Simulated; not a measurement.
Records of electronic-structure calculations.

### Graphene zigzag nanoribbon, H-capped, B on C sites (72 atoms): geometry optimisation

The cell holds 72 atoms: 57 C, 7 B and 8 H. Its edges and angles: a = 9.840 Å, b = 27.803 Å, c = 10.000 Å, α = 90.0°, β = 90.0°, γ = 90.0°. It derives from C (graphene) and B. graphene (a = 2.46 A), rectangular cell with x along the zigzag direction; strip 18 A wide, 4 periods, edges capped with H, 10 A of vacuum, 7 of 64 C replaced by B at random, displaced by a Gaussian of 0.02 A; then relaxed. Regions: sheet, 64 atoms (57 C and 7 B); hydrogen, 8 atoms (8 H). Vacuum lies along b and c. The structure's axis is a.

| Quantity | Value |
| --- | --- |
| method | Kohn-Sham DFT, PBE+D4, PAW (set soft_2), plane waves |
| program | unnamed code |
| settings of one run | cutoff 420 eV, 2×1×1 k-mesh, Gaussian occupations, smearing width 0.025 eV |
| cost | 3 runs, 11 min in all on 4 threads of Arm Neoverse V1, shared host (the runs of this entry) |
| notes | The program’s warnings: xc potential rough in thin density. The main run has no spin polarisation, so any moments at edges, vacancies or dangling bonds can’t form in it. The electron count is odd and the run has no spin polarisation. |
| energy change in the relaxation | -88.41 meV/atom |
| r.m.s. displacement | 0.262 Å |
| largest displacement | 0.694 Å |
| free energy per atom | -215.5334 eV/atom |
| r.m.s. force component | 0.00657 eV/Å |
| wall time of the 3 DFT runs | 11 min |

Relaxation lowers the energy by 88.4 meV/atom and moves atoms by 0.26 Å r.m.s.; the r.m.s. force component goes from 1.8 to 0.0066 eV/Å. By the final cutoffs no bond was broken or made. First to last step the energy falls by 6.366 eV; the largest move, 0.69 Å, is that of H68.

[Hosts, paths, dates, database ids (printed as entryN), source tags and the programs' standing remarks are cut or masked in the printed files.]
